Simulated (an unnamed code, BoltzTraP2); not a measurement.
**Band extrema and thermoelectric coefficients of NaCuCl2 (invented, CuAu-ordered zincblende type)**

Wanted: the gap, valleys, effective masses and constant-relaxation-time transport of NaCuCl2 (invented, CuAu-ordered zincblende type).

Calculated with the unnamed code; DFT PBEsol, scalar-relativistic, plane waves, PAW.

### 1. Starting point

It takes space group P-4m2 (No. 115, tetragonal). Conventional cell: a = 4.152 Å, b = 4.152 Å, c = 5.872 Å, α = 90.00°, β = 90.00°, γ = 90.00°. Na has 4 Cl at 2.54 Å nearest. Nearest to Cu lie 4 Cl at 2.54 Å. Nearest to Cl lie 2 Na at 2.54 Å and 2 Cu at 2.54 Å. Farther neighbours and most contacts between anions are not listed.

### 2. A first look on a coarse mesh

A cheap first run: it tells metal from semiconductor and sets the mesh and the occupations of what follows.

input.yaml

```yaml
crystal:
  lattice:
    - [4.15221, 0.0, 0.0]
    - [0.0, 4.15221, 0.0]
    - [0.0, 0.0, 5.87211]
  atoms:
    - { symbol: Na, position: [0.0, 0.0, 0.0] }
    - { symbol: Cu, position: [0.5, 0.5, 0.5] }
    - { symbol: Cl, position: [0.0, 0.5, 0.25] }
    - { symbol: Cl, position: [0.5, 0.0, 0.75] }
kpoints:
  mp_grid: { grid: [4, 4, 4] }
hamiltonian:
  xc: pbesol
scf:
  occupations: { method: gaussian, width: 0.1 }
output:
  forces: true
  stress: true
  eigenvalues: true
```

On the command line:

```
$ dft run input.yaml --threads 2 --pin off --max-ram 5120MiB --backend cpu --events-out ev --progress --plain --runs-dir out
```

Numbers of over 12 decimals in the logs are rounded to 6 here.

What it wrote:

```text
Engine: dft, x86_64-unknown-linux-gnu
Pseudopotentials: kind: paw
Pseudopotential: Na, paw, valence charge 9, recommended cutoff 420 eV (normal), Na.paw
Pseudopotential: Cu, paw, valence charge 19, recommended cutoff 420 eV (normal), Cu.paw
Pseudopotential: Cl, paw, valence charge 7, recommended cutoff 420 eV (normal), Cl.paw
Functional definition: PBEsol
  exchange = pbesol_x
  correlation = pbesol_c
Crystal: 4 atoms, lattice volume = 101.240 Å³
Basis set: ecut = 420 eV, 1947 PW (Γ), exchange–correlation on 60×60×80 points (8 copies of the dense FFT grid, shifted against one another)
Bands: 26, of which v1, the nominal top of the filled ones, is band 21 counted from 1 (20 counted from 0)
Symmetry: 8 space group operations
Space group: P-4m2 (ITA 115), of the structure as read, at distance tolerance 4.7e-5 Å
k-points: 18 of 64 (time reversal used)
Non-local potential: Na, projectors of the file, l = 0: 3, l = 1: 2, l = 2: 1
Non-local potential: Cu, projectors of the file, l = 0: 3, l = 1: 2, l = 2: 3, l = 3: 1
Non-local potential: Cl, projectors of the file, l = 0: 2, l = 1: 2, l = 2: 2
PAW form: soft (Blöchl's): semilocal exchange-correlation on the pseudo side does not see the compensation charge
PAW frozen core: Na, regenerated for the run's functional, and the local potential with it (the file was generated under x = pbe(κ = 0.804, μ = 0.219515), c = pbe(β = 0.066725))
PAW frozen core: Cu, regenerated for the run's functional, and the local potential with it (the file was generated under x = pbe(κ = 0.804, μ = 0.219515), c = pbe(β = 0.066725))
PAW frozen core: Cl, regenerated for the run's functional, and the local potential with it (the file was generated under x = pbe(κ = 0.804, μ = 0.219515), c = pbe(β = 0.066725))
PAW one-centre angular grid: Na, 110 points (default); XC on 64 Gauss nodes
PAW one-centre angular grid: Cu, 590 points (default); XC on 64 Gauss nodes
PAW one-centre angular grid: Cl, 110 points (default); XC on 64 Gauss nodes
Initial density: superposition of atomic densities (neutral atoms: chi_scale 0, normalization atom), corrected by the library's trained network
Initial wavefunctions: pseudopotential atomic-orbital guess
Functional: x = pbesol(κ = 0.804, μ = 0.123457), c = pbesol(β = 0.046)
SCF iter   1: F=—  HF=-10189.843506 eV  |F-HF|=—  |Δ(HF+E_count)|=         —  Δρ=5.76e-3  dr2=2.79e-2  ethr=1.77e-3  ⟨swp⟩=5.7  Hψ=1981  notcnv=0
preconditioner: auto → Resta (q_TF=auto, 2.356 Å⁻¹)  ε∞=3.5  [insulator: Δε(μ)=1.133 eV  Ē_g=13.121 eV  σ=0.100 eV  W_gap=1.00  n_scr=20 (ndim 8)  ℏωp=20.9 eV  f_vac=0.227  D(μ)=0.00/eV (n_scr^D=0)  ε∞_Penn≈3.5]
SCF iter   2: F=—  HF=-10189.837451 eV  |F-HF|=—  |Δ(HF+E_count)|=   6.05e-3  Δρ=3.22e-3  dr2=8.91e-3  ethr=6.64e-5  ⟨swp⟩=2.2  Hψ=998  notcnv=0  defer=3
SCF iter   3: F=—  HF=-10189.835381 eV  |F-HF|=—  |Δ(HF+E_count)|=   2.07e-3  Δρ=1.99e-3  dr2=2.71e-3  ethr=2.12e-5  ⟨swp⟩=2.0  Hψ=810  notcnv=0
automatic band count: iteration 3 solves 25 bands in place of 26: the levels show a gap, and the empty bands left out lie too high to hold charge; the band table lists the bands solved (type scf.n_extra_bands for more)
SCF iter   4: F=—  HF=-10189.834997 eV  |F-HF|=—  |Δ(HF+E_count)|=   3.84e-4  Δρ=9.16e-4  dr2=6.49e-4  ethr=6.46e-6  ⟨swp⟩=2.0  Hψ=540  notcnv=0
SCF iter   5: F=—  HF=-10189.834987 eV  |F-HF|=—  |Δ(HF+E_count)|=   1.01e-5  Δρ=1.84e-4  dr2=4.19e-5  ethr=1.55e-6  ⟨swp⟩=2.1  Hψ=627  notcnv=0
SCF iter   6: F=—  HF=-10189.834968 eV  |F-HF|=—  |Δ(HF+E_count)|=   1.84e-5  Δρ=3.07e-5  dr2=1.45e-6  ethr=9.97e-8  ⟨swp⟩=2.0  Hψ=653  notcnv=0
SCF iter   7: F=-10189.834971 eV  HF=-10189.834971 eV  |F-HF|=1.55e-7  |Δ(HF+E_count)|=   2.92e-6  Δρ=8.16e-6  dr2=9.74e-8  ethr=2.38e-10  ⟨swp⟩=4.1  Hψ=2210  notcnv=0
SCF 1 converged in 7 iterations: F = -10189.834971 eV  dr2 = 9.74e-8
  greatest PAW one-centre occupation: 1.000 electrons in one spin orbital (limit 2), on the Cu atom at site 1 (counted from 0), in its partial waves of l = 0
SCF converged after 7 iterations
Free energy (F): -10189.834971 eV
Harris-Foulkes:  -10189.834971 eV  (|F-HF|=1.55e-7)
Internal energy: -10189.834971 eV  (E = F + TS)
E sigma→0 (E₀):  -10189.834971 eV
Fermi energy:    3.901769 eV
--- Per-component energies (eV) ---
  E_band       = -833.321215
  E_kinetic    = 742.292035
  E_local      = -8206.827701  (includes V_loc(G=0)·N_el)
  E_nonlocal   = 588.556203
  E_hartree    = 3482.353998
  E_xc         = -334.735439
  E_vxc        = -401.627942  (∫ρ·V_xc dr)
  E_paw        = -3183.680593  (= ΣΔE_a)
  E_vpaw       = -520.441989  (= ΣTr[D̂ρ^β])
  E_aug_tail   = 0.000408  (compensation charges beyond the density's cutoff)
  E_ewald      = -3278.211643
  E_core_change = 0.417760  (= ΣΔE_core)
  E_smearing   = -0.000000  (= −TS)
  E_closure    = -0.000000  (closes the sum)
  Σ components = -10189.834971   (vs F -10189.834971, Δ=0.00e0)
--- Forces (eV/Å), atoms counted from 1 ---
  atom   1  Na    -0.00000000     0.00000000     0.00000000
  atom   2  Cu     0.00000000     0.00000000    -0.00000000
  atom   3  Cl     0.00000000     0.00000000     1.30078661
  atom   4  Cl     0.00000000     0.00000000    -1.30078661
  max |Σ_I F_I| component: 4.44e-16 eV/Å
--- Stress (GPa, compression-positive) ---
       -2.391976       0.000000       0.000000
        0.000000      -2.391976      -0.000000
        0.000000      -0.000000      -2.769801
  P = ⅓ Tr σ = -2.5179 GPa (-25.179 kbar)
--- Band table (eV; the first three rows and the last of 18) ---
  k-point 0: bands = [... 17 lower, 2.7645, 3.1501, 3.2974, 3.2974, 4.4962, 7.2468, 9.0101, 10.8609]
  k-point 1: bands = [... 17 lower, 2.7649, 3.1298, 3.2874, 3.2874, 5.0482, 7.2067, 9.1680, 10.6242]
  k-point 2: bands = [... 17 lower, 2.7652, 3.1263, 3.2773, 3.2773, 5.8244, 6.8449, 9.5027, 10.2641]
  k-point 17: bands = [... 17 lower, 2.7550, 2.7929, 2.8907, 2.9451, 7.6815, 8.4244, 8.4244, 10.5342]
```

Run time: 0.83 s. Hardware: 2 threads of AMD EPYC 9R45, shared host; peak memory 0.39 GiB.

In the SCF lines HF is the Harris–Foulkes energy and dr2 the Hartree energy of the density residual, in eV; the loop may stop once dr2 is under the threshold and the program's other checks hold. Hψ counts applications of the Hamiltonian.

A gap read on the k-mesh alone can miss the band edges.

Numbers from this step:

```yaml
free_energy: -10189.8350 eV
pressure: -2.518 GPa
energy_per_atom: -2547.4587 eV
volume_per_atom: 25.31 Å³
vbm_k: 0, 0, 0
cbm_k: 0, 0, 0
gap_on_the_ground_state_mesh: 1.199 eV
direct_gap_on_the_ground_state_mesh: 1.199 eV
```

Force by atom:

```
atom  x (eV/Å)  y (eV/Å)  z (eV/Å)  size
 Na1      0.00      0.00      0.00  0.00
 Cu2      0.00      0.00      0.00  0.00
 Cl3      0.00      0.00      1.30  1.30
 Cl4      0.00      0.00     -1.30  1.30
```

The cell starts stretched (-2.5 GPa), and the mesh shows a gap of 1.20 eV.

### 3. Rough relaxation

The start is far from rest, so a rough relaxation on the coarse mesh comes first.

Changes to input.yaml since step 2:

```diff
@@ -11,3 +11,3 @@
 kpoints:
-  mp_grid: { grid: [4, 4, 4] }
+  mp_grid: { grid: [6, 6, 4] }
 hamiltonian:
@@ -20 +20,6 @@
   eigenvalues: true
+relax:
+  adjacent_minimum: "off"
+  f_tol: 0.05
+  max_steps: 80
+  cell: { stress_tol: 0.5 }
```

What it wrote:

```text
[...]
Crystal: 4 atoms, lattice volume = 101.240 Å³
Basis set: ecut = 420 eV, 1947 PW (Γ), exchange–correlation on 60×60×80 points (8 copies of the dense FFT grid, shifted against one another)
Bands: 26, of which v1, the nominal top of the filled ones, is band 21 counted from 1 (20 counted from 0)
Symmetry: 8 space group operations
[...]
k-points: 30 of 144 (time reversal used)
[...]
SCF iter   1: F=—  HF=-10189.846124 eV  |F-HF|=—  |Δ(HF+E_count)|=         —  Δρ=5.81e-3  dr2=2.85e-2  ethr=1.77e-3  ⟨swp⟩=5.7  Hψ=3265  notcnv=0
[...]
SCF iter   8: F=-10189.837405 eV  HF=-10189.837405 eV  |F-HF|=5.71e-10  |Δ(HF+E_count)|=   2.00e-7  Δρ=4.61e-6  dr2=1.72e-8  ethr=2.38e-10  ⟨swp⟩=8.0  Hψ=3488  notcnv=0
SCF 1 converged in 8 iterations: F = -10189.837405 eV  dr2 = 1.72e-8
[...]
relax step   1: F+E_penalty+E_count = -10189.83740497 eV  Δ(F+E_penalty+E_count) = +0.000e0 eV  max|allowed force component| = 1.304e0 eV/Å  Δτ_max = 0.0000 Å  P = -2.530 GPa  Ω = 101.240 Å³  (8 SCF iters, dr2 threshold 1.00e-7 eV, accepted)
Crystal: 4 atoms, lattice volume = 96.687 Å³
Basis set: ecut = 420 eV, 1891 PW (Γ), exchange–correlation on 60×60×80 points (8 copies of the dense FFT grid, shifted against one another)
[...]
iter 1 solved again at ethr=1.55e-4 eV; its pass at ethr=3.10e-3 eV (dr2=6.50e-2 eV) is discarded
[...]
SCF iter   7: F=-10190.234063 eV  HF=-10190.234063 eV  |F-HF|=1.04e-7  |Δ(HF+E_count)|=   1.15e-6  Δρ=1.90e-5  dr2=2.47e-7  ethr=9.52e-10  ⟨swp⟩=7.9  Hψ=3715  notcnv=0
SCF 2 converged in 7 iterations: F = -10190.234063 eV  dr2 = 2.47e-7
relax step   2: F+E_penalty+E_count = -10190.23406288 eV  Δ(F+E_penalty+E_count) = -3.967e-1 eV  max|allowed force component| = 6.557e-1 eV/Å  Δτ_max = 0.1673 Å  P = -1.850 GPa  Ω = 96.687 Å³  energy of the carried Pulay correction = +6.078e-4 eV  (7 SCF iters, dr2 threshold 4.00e-7 eV, accepted)
Crystal: 4 atoms, lattice volume = 88.795 Å³
Basis set: ecut = 420 eV, 1739 PW (Γ), exchange–correlation on 60×60×80 points (8 copies of the dense FFT grid, shifted against one another)
[...]
SCF iter   8: F=-10190.292351 eV  HF=-10190.292351 eV  |F-HF|=2.25e-8  |Δ(HF+E_count)|=   9.28e-7  Δρ=1.04e-5  dr2=8.41e-8  ethr=9.52e-10  ⟨swp⟩=8.2  Hψ=3805  notcnv=0
SCF 3 converged in 8 iterations: F = -10190.292351 eV  dr2 = 8.41e-8
relax step   3: F+E_penalty+E_count = -10190.29235113 eV  Δ(F+E_penalty+E_count) = -5.829e-2 eV  max|allowed force component| = 5.045e-1 eV/Å  Δτ_max = 0.1784 Å  P = +2.210 GPa  Ω = 88.795 Å³  energy of the carried Pulay correction = +1.730e-3 eV  (8 SCF iters, dr2 threshold 4.00e-7 eV, accepted)
[...]
relax step   4: F+E_penalty+E_count = -10190.34398811 eV  Δ(F+E_penalty+E_count) = -5.164e-2 eV  max|allowed force component| = 4.993e-2 eV/Å  Δτ_max = 0.0690 Å  P = -0.142 GPa  Ω = 92.591 Å³  energy of the carried Pulay correction = +1.179e-3 eV  (7 SCF iters, dr2 threshold 4.00e-7 eV, accepted)
[...]
relax step   5: F+E_penalty+E_count = -10190.34265686 eV  Δ(F+E_penalty+E_count) = +1.331e-3 eV  max|allowed force component| = 5.010e-2 eV/Å  Δτ_max = 0.0000 Å  P = -0.137 GPa  Ω = 92.591 Å³  stress off target by 2.09e-1 GPa  SCF on the basis re-selected at this cell (its energy is not comparable with the rows above)  (6 SCF iters)
[...]
relax step   6: F+E_penalty+E_count = -10190.34307603 eV  Δ(F+E_penalty+E_count) = -4.192e-4 eV  max|allowed force component| = 1.008e-2 eV/Å  Δτ_max = 0.0072 Å  P = -0.089 GPa  Ω = 92.591 Å³  (5 SCF iters, dr2 threshold 1.57e-7 eV, accepted)
[...]
SCF iter   1: F=—  HF=-10190.343075 eV  |F-HF|=—  |Δ(HF+E_count)|=         —  Δρ=1.16e-5  dr2=7.61e-8  ethr=2.74e-7  ⟨swp⟩=3.0  Hψ=5299  notcnv=0
eigensolver tolerance schedule: the retry pair's looser diagonalisation over-reported the residual by 1511.56 of it (diagonalisation noise at 0.15 of the residual, at the tolerance the schedule requests for it); recorded, not acted on — ethr = c·dr2/N_el stays at c = 1.0e-1
[...]
SCF iter   2: F=—  HF=-10190.343076 eV  |F-HF|=—  |Δ(HF+E_count)|=   1.29e-6  Δρ=6.33e-6  dr2=3.09e-8  ethr=1.81e-10  ⟨swp⟩=2.7  Hψ=1323  notcnv=0
[...]
SCF iter   4: F=-10190.343076 eV  HF=-10190.343076 eV  |F-HF|=1.95e-9  |Δ(HF+E_count)|=   6.69e-9  Δρ=1.93e-6  dr2=2.87e-9  ethr=9.52e-12  ⟨swp⟩=3.2  Hψ=3259  notcnv=0
SCF 7 converged in 4 iterations: F = -10190.343076 eV  dr2 = 2.87e-9
relax step   7: F+E_penalty+E_count = -10190.34307603 eV  Δ(F+E_penalty+E_count) = -7.023e-9 eV  max|allowed force component| = 1.004e-2 eV/Å  Δτ_max = 0.0000 Å  P = -0.089 GPa  Ω = 92.591 Å³  stress off target by 1.47e-1 GPa  SCF on the basis re-selected at this cell (its energy is not comparable with the rows above)  (4 SCF iters)
basis re-selected at this cell: Δ(F+E_penalty+E_count) = -7.023e-9 eV, ΔP = +0.000 GPa vs the last step (what re-selecting the basis moved, of the pressure what is left beyond the Pulay correction that the steps carried, after the strain that the cell walked since its last selection, with what the two solves' SCF thresholds leave and, on support functions, any second-order correction that the steps lacked; it is no m [...]
SCF converged after 4 iterations
Free energy (F): -10190.343076 eV
[...]
Internal energy: -10190.343076 eV  (E = F + TS)
E sigma→0 (E₀):  -10190.343076 eV
Fermi energy:    5.096792 eV
[...]
--- Forces (eV/Å), atoms counted from 1 ---
  atom   1  Na    -0.00000000    -0.00000000     0.00000000
  atom   2  Cu    -0.00000000    -0.00000000     0.00000000
  atom   3  Cl     0.00000000     0.00000000     0.01003823
  atom   4  Cl     0.00000000     0.00000000    -0.01003823
  max |Σ_I F_I| component: 7.50e-17 eV/Å
--- Stress (GPa, compression-positive) ---
       -0.146826       0.000000      -0.000000
        0.000000      -0.146826       0.000000
       -0.000000       0.000000       0.027969
  P = ⅓ Tr σ = -0.0886 GPa (-0.886 kbar)
--- Band table (eV; the first three rows and the last of 30) ---
  k-point 0: bands = [... 17 lower, 3.4891, 4.3595, 4.3595, 4.3931, 5.8003, 7.9642, 9.6386, 12.0561, ... 1 higher]
  k-point 1: bands = [... 17 lower, 3.4755, 4.2881, 4.3511, 4.3511, 6.4464, 8.0816, 9.7708, 11.4351, ... 1 higher]
  k-point 2: bands = [... 17 lower, 3.4631, 4.2324, 4.3428, 4.3428, 7.4962, 7.7508, 10.1546, 10.6031, ... 1 higher]
  k-point 29: bands = [... 17 lower, 3.2884, 3.3187, 3.6902, 3.8573, 9.5267, 9.5267, 10.5597, 10.8804, ... 1 higher]
--- Relaxed structure (5 steps of the walk, 5 accepted, 2 SCFs on fresh bases) ---
  F+E_penalty+E_count = -10190.34307603 eV   max|allowed force component| = 1.004e-2 eV/Å   (the final SCF, on the basis selected at the relaxed cell)
  cell:  # Å, volume = 92.5912 Å³
    - [4.022977, 0, -7.795766526999106e-18]
    - [0, 4.022977, 0]
    - [-1.1024875567675222e-17, 0, 5.721034]
  atoms:
    - { symbol: Na, position: [0, 0, 1.1447424297927195e-18] }
    - { symbol: Cu, position: [0.500000, 0.500000, 0.5] }
    - { symbol: Cl, position: [-1.8976526365722872e-18, 0.500000, 0.298345] }
    - { symbol: Cl, position: [0.500000, 0, 0.701655] }
```

Elapsed: 9.1 s, on 2 threads; peak memory 0.45 GiB.

Step by step:

```
step  energy less that of the first step (eV)  largest force component (eV/Å)  pressure (GPa)  volume (Å³)
   1                                   0.0000                          1.3038           -2.53       101.24
   2                                  -0.3967                          0.6557           -1.85        96.69
   3                                  -0.4549                          0.5045            2.21        88.80
   4                                  -0.5066                          0.0499           -0.14        92.59
  5*                                  -0.5053                          0.0501           -0.14        92.59
   6                                  -0.5057                          0.0101           -0.09        92.59
  7*                                  -0.5057                          0.0100           -0.09        92.59
```

Relaxation steps marked * repeat the geometry before them on a plane-wave basis chosen anew for their cell, so energy and pressure can jump there.

Forces are held to the 8 operations that the run works with; a distortion that breaks them can't arise in this run.

```
conventional cell, symmetrised  before  after  change
                         a (Å)   4.152  4.023  -3.1 %
                         b (Å)   4.152  4.023  -3.1 %
                         c (Å)   5.872  5.721  -2.6 %
              volume (Å³/atom)   25.31  23.15  -8.5 %
```

The atoms that moved most (Å, as changes of fractional coordinates times the final cell):

```
atom     dx     dy      dz  length
 Cl3  0.000  0.000   0.277   0.277
 Cl4  0.000  0.000  -0.277   0.277
```

The relaxed structure:

```xyz
4
Lattice="4.0230 0.0000 0.0000 0.0000 4.0230 0.0000 0.0000 0.0000 5.7210" Properties=species:S:1:pos:R:3 pbc="T T T"
Na    0.0000    0.0000    0.0000
Cu    2.0115    2.0115    2.8605
Cl    0.0000    2.0115    1.7068
Cl    2.0115    0.0000    4.0142
```

This step gave:

| Item | Value |
| --- | --- |
| free energy | -10190.3431 eV |
| pressure | -0.08856 GPa |
| energy per atom | -2547.5858 eV |
| volume per atom | 23.15 Å³ |
| gap on the ground-state mesh | 1.407 eV |
| direct gap on the ground-state mesh | 1.407 eV |

The relaxation ends with a largest force component of 0.010 eV/Å and a pressure of -0.09 GPa.

### 4. Relaxing the structure

Gaps and masses hang on the geometry, which is therefore relaxed at this level first.

input.yaml

```yaml
crystal:
  lattice:
    - [4.0229769386, 0.0, 0.0]
    - [0.0, 4.0229769386, 0.0]
    - [0.0, 0.0, 5.7210337181]
  atoms:
    - { symbol: Na, position: [0.0, 0.0, 0.0] }
    - { symbol: Cu, position: [0.5, 0.5, 0.5] }
    - { symbol: Cl, position: [0.0, 0.5, 0.2983450048] }
    - { symbol: Cl, position: [0.5, 0.0, 0.7016549952] }
kpoints:
  mp_grid: { grid: [8, 8, 6] }
hamiltonian:
  xc: pbesol
scf:
  occupations: { method: gaussian, width: 0.02 }
output:
  forces: true
  stress: true
  eigenvalues: true
relax:
  adjacent_minimum: "off"
  f_tol: 0.005
  max_steps: 80
  cell: { stress_tol: 0.05 }
```

What it wrote:

```text
[...]
Crystal: 4 atoms, lattice volume = 92.591 Å³
Basis set: ecut = 420 eV, 1843 PW (Γ), exchange–correlation on 54×54×80 points (8 copies of the dense FFT grid, shifted against one another)
Bands: 26, of which v1, the nominal top of the filled ones, is band 21 counted from 1 (20 counted from 0)
Symmetry: 8 space group operations
[...]
k-points: 60 of 384 (time reversal used)
[...]
--- Relaxed structure (3 steps of the walk, 3 accepted, 1 SCFs on fresh bases) ---
[...]
cell:  # Å, volume = 92.2792 Å³
    - [3.993634, 0, -3.708363689788745e-18]
    - [0, 3.993634, 0]
    - [-5.273625484823737e-18, 0, 5.785851]
  atoms:
    - { symbol: Na, position: [0, 0, 0] }
    - { symbol: Cu, position: [0.5, 0.5, 0.5] }
    - { symbol: Cl, position: [0, 0.5, 0.297729] }
    - { symbol: Cl, position: [0.5, 0.0, 0.702271] }
[key lines of the parts left out:]
SCF converged after 7 iterations
Free energy (F): -10190.344038 eV
Fermi energy:    5.135563 eV
P = ⅓ Tr σ = 0.0251 GPa (0.251 kbar)
```

The job ended after 9.5 s (2 threads; peak memory 0.49 GiB; 18 s of CPU time).

The steps of the relaxation:

```
step  energy less that of the first step (eV)  largest force component (eV/Å)  pressure (GPa)  volume (Å³)
   1                                   0.0000                          0.0103           -0.09        92.59
   2                                  -0.0002                          0.0053           -0.06        92.51
   3                                  -0.0007                          0.0020            0.02        92.28
  4*                                  -0.0007                          0.0020            0.03        92.28
```

Relaxation steps marked * repeat the geometry before them on a plane-wave basis chosen anew for their cell, so energy and pressure can jump there.

Forces are held to the 8 operations that the run works with; a distortion that breaks them can't arise in this run.

```
conventional cell, symmetrised  before  after  change
                         a (Å)   4.023  3.994  -0.7 %
                         b (Å)   4.023  3.994  -0.7 %
                         c (Å)   5.721  5.786  +1.1 %
              volume (Å³/atom)   23.15  23.07  -0.3 %
```

The relaxed structure:

```xyz
4
Lattice="3.9936 0.0000 0.0000 0.0000 3.9936 0.0000 0.0000 0.0000 5.7859" Properties=species:S:1:pos:R:3 pbc="T T T"
Na    0.0000    0.0000    0.0000
Cu    1.9968    1.9968    2.8929
Cl    0.0000    1.9968    1.7226
Cl    1.9968    0.0000    4.0632
```

This step gave:

- free energy: -10190.3440 eV
- pressure: 0.02509 GPa
- energy per atom: -2547.5860 eV
- volume per atom: 23.07 Å³
- gap on the ground-state mesh: 1.413 eV
- direct gap on the ground-state mesh: 1.413 eV

[end of part 1 of 4]

[Launcher and loader lines and one remark on files are left out of these logs.]

[Logs are printed without paths, hosts, clocks, repeated set-up lines and the standing remarks that a program may print on its own settings, such as how far it seeks lower states.]

[Hosts, paths, dates, database ids (printed as entryN), source tags and the programs' standing remarks are cut or masked in the printed files.]
